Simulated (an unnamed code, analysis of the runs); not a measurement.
# Scatterers in a linear Au chain, part 5 of 5

Aim: how strongly do single defects scatter electrons in this chain?

unnamed code; DFT PBE, plane waves, PAW; relaxation of a chain's period (the session's first sound run).

So far, conductance of the junction (G₀): step 5 (transmission, 14 atoms, spin none, defect Cl placed at the side, bridge site) 0.735; step 8 (transmission, 13 atoms, spin collinear, defect one Au replaced by Rh) 0.806.

### 9. Landauer integrals, 13 atoms

This step: Landauer integrals over the computed T(E), interpolated linearly between its energies (analysis of the runs above).

This step gave:

| Item | Value |
| --- | --- |
| conductance at 300 K, interpolated from T(E) | 0.8058 G₀ |
| thermopower at 300 K | 5.413 μV/K |
| Lorenz number over L0 | 0.9959 |
| spin polarisation of the transmission | -13.36 % |

T(E) held rigid; rough near sharp steps of T(E). Conductance at 300 K against shift of the leads' level:

shift of the leads' level (eV), conductance at 300 K (G₀) and a bar from the least value:
```
    -1.65       2.15 ##############################
    -1.55       2.12 ##############################
    -1.45       2.04 ############################
    -1.40       1.95 ###########################
    -1.30       1.70 ######################
    -1.20       1.24 ###############
    -1.10       1.42 ##################
    -1.05       1.83 #########################
    -0.95       2.10 #############################
    -0.85       2.09 #############################
    -0.75       1.91 ##########################
    -0.65       1.55 ####################
    -0.60       1.37 #################
    -0.50       1.13 #############
    -0.40       1.08 ############
    -0.30       1.24 ###############
    -0.20       1.21 ##############
    -0.15       0.96 ##########
    -0.05       0.83 ########
     0.05       0.77 #######
     0.15       0.68 #####
     0.20       0.61 ####
     0.30       0.46 #
     0.40       0.39 
     0.50       0.42 
     0.60       0.49 ##
     0.65       0.53 ##
     0.75       0.59 ###
     0.85       0.64 ####
     0.95       0.68 #####
     1.05       0.72 #####
     1.10       0.73 ######
     1.20       0.75 ######
     1.30       0.77 ######
     1.40       0.79 #######
     1.45       0.79 #######
     1.55       0.81 #######
     1.65       0.82 #######
```

T(E) held rigid; rough near sharp steps of T(E). Table of thermopower at 300 K by shift of the leads' level:

shift of the leads' level (eV), thermopower at 300 K (μV/K) and a bar from the least value:
```
    -1.65        0.2 #################
    -1.55        1.6 ##################
    -1.45        5.1 ####################
    -1.40        8.4 #####################
    -1.30       13.9 ########################
    -1.20       19.0 ##########################
    -1.10      -36.3 
    -1.05      -24.8 #####
    -0.95       -2.6 ################
    -0.85        2.9 ###################
    -0.75       10.9 ######################
    -0.65       17.8 ##########################
    -0.60       17.4 #########################
    -0.50        9.0 #####################
    -0.40       -2.4 ################
    -0.30      -14.7 ##########
    -0.20       27.2 ##############################
    -0.15       24.8 #############################
    -0.05        5.5 ####################
     0.05        6.8 ####################
     0.15       13.6 ########################
     0.20       17.5 #########################
     0.30       18.4 ##########################
     0.40        3.1 ###################
     0.50       -9.5 #############
     0.60      -10.8 ############
     0.65       -9.7 #############
     0.75       -7.2 ##############
     0.85       -5.3 ###############
     0.95       -3.9 ###############
     1.05       -3.0 ################
     1.10       -2.6 ################
     1.20       -2.0 ################
     1.30       -1.6 ################
     1.40       -1.3 #################
     1.45       -1.2 #################
     1.55       -1.1 #################
     1.65       -0.9 #################
```

The two levels move by half the bias each and T(E) is held rigid. The current from the zero-bias T(E) by bias:

```
bias (V)  current from the zero-bias T(E) (μA)
   0.000                                     0
   0.100                                  6.24
   0.200                                  12.5
   0.300                                  18.7
   0.400                                  25.3
   0.500                                  32.6
   0.600                                  39.6
   0.700                                  45.9
   0.800                                  51.7
   0.900                                  57.4
   1.000                                  63.3
   1.100                                  69.5
   1.200                                  76.4
   1.300                                  84.0
   1.400                                  92.4
   1.500                                   102
   1.600                                   112
   1.700                                   122
   1.800                                   133
   1.900                                   144
   2.000                                   154
```

The thermopower is 5.41 μV/K. The Lorenz ratio is 1.00, where the Wiedemann-Franz law gives 1. Moving the level by up to 0.1 eV either way gives 5.4 to 10.0 μV/K.

### 10. The same system on other settings

This step: DFT PBE, plane waves, PAW; transmission of a junction in a chain; changed: output.transmission.e_range = [-5, 2], output.transmission.de = 0.05, output.transmission.reduced_basis = false (unnamed code).

System of this step: linear Au chain, Cl placed at the side, bridge site. The cell holds 14 atoms: 13 Au and 1 Cl. Cell: a = 7.500 Å, b = 7.500 Å, c = 33.558 Å, α = 90.0°, β = 90.0°, γ = 90.0°. Regions: held atoms, 8 atoms (8 Au); free atoms, 6 atoms (5 Au and 1 Cl). Vacuum lies along a and b. The structure's axis is c.

The atoms of the transmission run (Cl placed at the side, bridge site) are kept and the input is varied, to see whether the result depends on it. The ELF is not written this time.

The input, input.yaml:

```yaml
crystal:
  lattice:
    - [7.5, 0.0, 0.0]
    - [0.0, 7.5, 0.0]
    - [0.0, 0.0, 33.5576967037]
  atoms:
    - { symbol: Au, position: [0.5, 0.5, 0.0] }
    - { symbol: Au, position: [0.5, 0.5, 0.076923077] }
    - { symbol: Au, position: [0.5, 0.5, 0.153846154] }
    - { symbol: Au, position: [0.5, 0.5, 0.230769231] }
    - { symbol: Au, position: [0.5, 0.3564633786, 0.3002762944] }
    - { symbol: Au, position: [0.5, 0.5675551227, 0.3604136946] }
    - { symbol: Au, position: [0.5, 0.5609020533, 0.436327701] }
    - { symbol: Au, position: [0.5, 0.6492065814, 0.5627310535] }
    - { symbol: Au, position: [0.5, 0.7328426924, 0.636282526] }
    - { symbol: Au, position: [0.5, 0.5, 0.692307692] }
    - { symbol: Au, position: [0.5, 0.5, 0.769230769] }
    - { symbol: Au, position: [0.5, 0.5, 0.846153846] }
    - { symbol: Au, position: [0.5, 0.5, 0.923076923] }
    - { symbol: Cl, position: [0.5, 0.7242144671, 0.4954613842] }
kpoints:
  mp_grid: { grid: [1, 1, 4] }
scf:
  occupations: { method: fermi_dirac, width: 0.05 }
hamiltonian:
  xc: pbe
output:
  transmission:
    e_range: [-5, 2]
    de: 0.05
    kmesh: [1, 1]
    reduced_basis: false
    leads: [[12, 0]]
  dos: { projected: true, e_range: [-4, 3] }
  write_potential: true
  write_density: true
  volumetric_format: npy
```

Run with:

```console
$ dft run input.yaml --threads 4 --pin off --max-ram 8192MiB --backend cpu --events-out ev --progress --plain --runs-dir out
```

Numbers of over 12 decimals in the logs are rounded to 6 here.

The program printed:

```text
[...]
Crystal: 14 atoms, lattice volume = 1887.620 Å³
Basis set: ecut = 420 eV, 36929 PW (Γ)
Bands: 153, of which v1, the nominal top of the filled ones, is band 127 counted from 1 (126 counted from 0)
Symmetry: 2 space group operations
[...]
k-points: 3 of 4 (time reversal used)
[...]
SCF iter   1: F=—  HF=-172004.108163 eV  |F-HF|=—  |Δ(HF+E_count)|=         —  Δρ=5.28e-3  dr2=2.01e0  ethr=1.77e-3  ⟨swp⟩=7.3  Hψ=1972  notcnv=0  defer=23
[...]
SCF iter  14: F=-172003.990212 eV  HF=-172003.990212 eV  |F-HF|=3.51e-8  |Δ(HF+E_count)|=   1.53e-8  Δρ=9.84e-7  dr2=4.24e-8  ethr=3.94e-11  ⟨swp⟩=12.7  Hψ=1716  notcnv=0
SCF 1 converged in 14 iterations: F = -172003.990212 eV  dr2 = 4.24e-8
[...]
transmission: 12 of 59 steps passed
transmission: 20 of 59 steps passed
[...]
transmission: 59 of 59 steps passed
[...]
SCF converged after 14 iterations
Free energy (F): -172003.990212 eV
[...]
Internal energy: -172003.876770 eV  (E = F + TS)
E sigma→0 (E₀):  -172003.933491 eV
Entropy (-TS):   -0.113442 eV (-8.103 meV/atom)
Fermi energy:    -3.115867 eV
[...]
--- Band table (eV) ---
  k-point 0: bands = [... 123 lower, -3.3482, -3.3022, -3.2267, -3.2128, -3.1504, -2.3569, -1.8102, -0.6021, ... 22 higher]
  k-point 1: bands = [... 123 lower, -3.4318, -3.3145, -3.2265, -3.2261, -3.0153, -2.4846, -1.6918, -0.7507, ... 22 higher]
  k-point 2: bands = [... 123 lower, -3.5182, -3.3160, -3.2278, -3.2262, -2.8756, -2.6361, -1.5795, -0.8699, ... 22 higher]
--- Transmission ---
  basis      : 497 plane waves across, 59 finite elements along
  points     : 1, standing for a mesh of 1 x 1
[...]
channels       : 3.000000e0 a spin
    conductance    : none, the energies end too early or step too widely for 300 K: set another output.transmission.e_range or a lower de, or, where they end at an eighth of basis.ecutwfc, a higher one
  junction   : crystal 0 to crystal 0, -0.59 to 30.38 Å
    transmission   : 7.391605e-1 a spin
[...]
```

It took 7.2 min on 4 threads of Arm Neoverse V2, shared host; peak memory 4 GiB; 27 min of CPU time.

Numbers from this step:

* energy at zero smearing: -172003.9335 eV
* transmission at the energy nearest the Fermi level, one spin: 0.7392
* step of the lead's Hamiltonian: 45.8 meV

Transmission, one spin against energy, zero at the Fermi level:

energy (eV), transmission, one spin and a bar:
```
   -5.000       0.00 
   -4.800       0.00 
   -4.600       0.02 
   -4.400       0.01 
   -4.200       0.06 #
   -4.000       0.22 ####
   -3.800       0.26 ####
   -3.600       0.49 ########
   -3.400       0.99 ################
   -3.200       0.75 ############
   -3.000       0.92 ###############
   -2.800       0.86 ##############
   -2.600       1.47 #######################
   -2.500       1.63 ##########################
   -2.400       1.35 ######################
   -2.200       1.27 ####################
   -2.100       1.65 ##########################
   -2.000       1.13 ##################
   -1.800       0.79 #############
   -1.600       0.81 #############
   -1.400       0.78 ############
   -1.250       1.86 ##############################
   -1.200       1.70 ###########################
   -1.050       1.89 ##############################
   -1.000       1.68 ###########################
   -0.800       0.57 #########
   -0.650       1.52 ########################
   -0.600       0.61 ##########
   -0.400       0.59 #########
   -0.200       0.73 ############
    0.000       0.74 ############
    0.200       0.67 ###########
    0.400       0.56 #########
    0.600       0.43 #######
    0.800       0.31 #####
    1.000       0.22 ###
    1.200       0.17 ###
    1.400       0.14 ##
    1.600       0.12 ##
    1.800       0.12 ##
    2.000       0.14 ##
```

Table of open channels of the lead, one spin by energy, zero at the Fermi level:

energy (eV), open channels of the lead, one spin and a bar:
```
   -5.000       0.00 
   -4.800       1.00 #####
   -4.600       1.00 #####
   -4.400       1.00 #####
   -4.200       1.00 #####
   -4.000       1.00 #####
   -3.800       1.00 #####
   -3.600       1.00 #####
   -3.400       1.00 #####
   -3.200       1.00 #####
   -3.000       1.00 #####
   -2.800       3.00 ###############
   -2.600       3.00 ###############
   -2.400       3.00 ###############
   -2.200       3.00 ###############
   -2.000       3.00 ###############
   -1.800       3.00 ###############
   -1.600       3.00 ###############
   -1.400       3.00 ###############
   -1.200       5.00 #########################
   -1.000       6.00 ##############################
   -0.800       4.00 ####################
   -0.600       4.00 ####################
   -0.400       4.00 ####################
   -0.200       4.00 ####################
    0.000       3.00 ###############
    0.200       1.00 #####
    0.400       1.00 #####
    0.600       1.00 #####
    0.800       1.00 #####
    1.000       1.00 #####
    1.200       1.00 #####
    1.400       1.00 #####
    1.600       1.00 #####
    1.800       1.00 #####
    2.000       1.00 #####
```

It took 7.2 min against 69 s for the run it varies; the program gives no conductance for this window, step and temperature, so that result is lost.

The two runs compared:

| quantity | this run | the run it varies | difference |
| --- | --- | --- | --- |
| transmission at the energy nearest the Fermi level, one spin | 0.73916 | 0.73615 | 0.00301 |

The transmission at the Fermi level comes to 0.739.

### 11. Outcome

| Item | Value |
| --- | --- |
| conductance of the perfect wire | 1.41 G₀ |
| conductance, Cl placed at the side, bridge site | 0.735 G₀ |
| thermopower, Cl placed at the side, bridge site | -1.28 μV/K |
| conductance, one Au replaced by Rh | 0.806 G₀ |
| thermopower, one Au replaced by Rh | 5.41 μV/K |

In words: Summed over the computed window, 25 % of the lead's open channels pass the defect; the conductance at 300 K is 0.735 G₀. With Cl placed at the side, bridge site, 32 % of the conductance of that run's own lead (2.33 G₀) is left, but 52 % of the perfect wire's own run (1.41 G₀): the two leads differ, so the share is not well defined. With one Au replaced by Rh, 54 % of the conductance of that run's own lead (1.50 G₀) is left. Transport is coherent and elastic here: the atoms are frozen, so scattering by vibrations plays no part. In 1 junction run the lead taken from the cell conducts 2.33 G₀ against 1.41 G₀ for the perfect chain's own run, a sign of another magnetic state or a shifted level there. With Cl placed at the side, bridge site several atoms of the wire itself moved far in the relaxation, so the changed stretch between the held leads may scatter as well as the defect. Adsorbates are named by the site where they were placed; the distances after each relaxation show where they ended. The free region is short: held atoms still bear up to 0.5 eV/Å after a relaxation. Spin-orbit coupling is left out, which matters for the bands of heavy atoms. No search over magnetic orders was made; another may lie lower. In 3 runs the program finds the step of the lead's Hamiltonian too large, so longer leads may change the transmission. One term of the program's error estimate for a conductance, of a junction or of the perfect wire, reaches 31 % in this session. The program marked the mesh across the current as unconverged: one point across may be too few, as where atoms come near their images or a face has no vacuum. Conductances of a perfect chain off the multiples of half a G0 come from band edges within the thermal window; the square box also splits pairs of bands that an isolated chain keeps degenerate, which moves such edges. The lead's cell of one atom keeps the chain straight and evenly spaced; a zigzag or dimerised form may lie lower.

[Logs are printed without paths, hosts, clocks, repeated set-up lines and the standing remarks that a program may print on its own settings, such as how far it seeks lower states.]

[Hosts, paths, dates, database ids (printed as entryN), source tags and the programs' standing remarks are cut or masked in the printed files.]
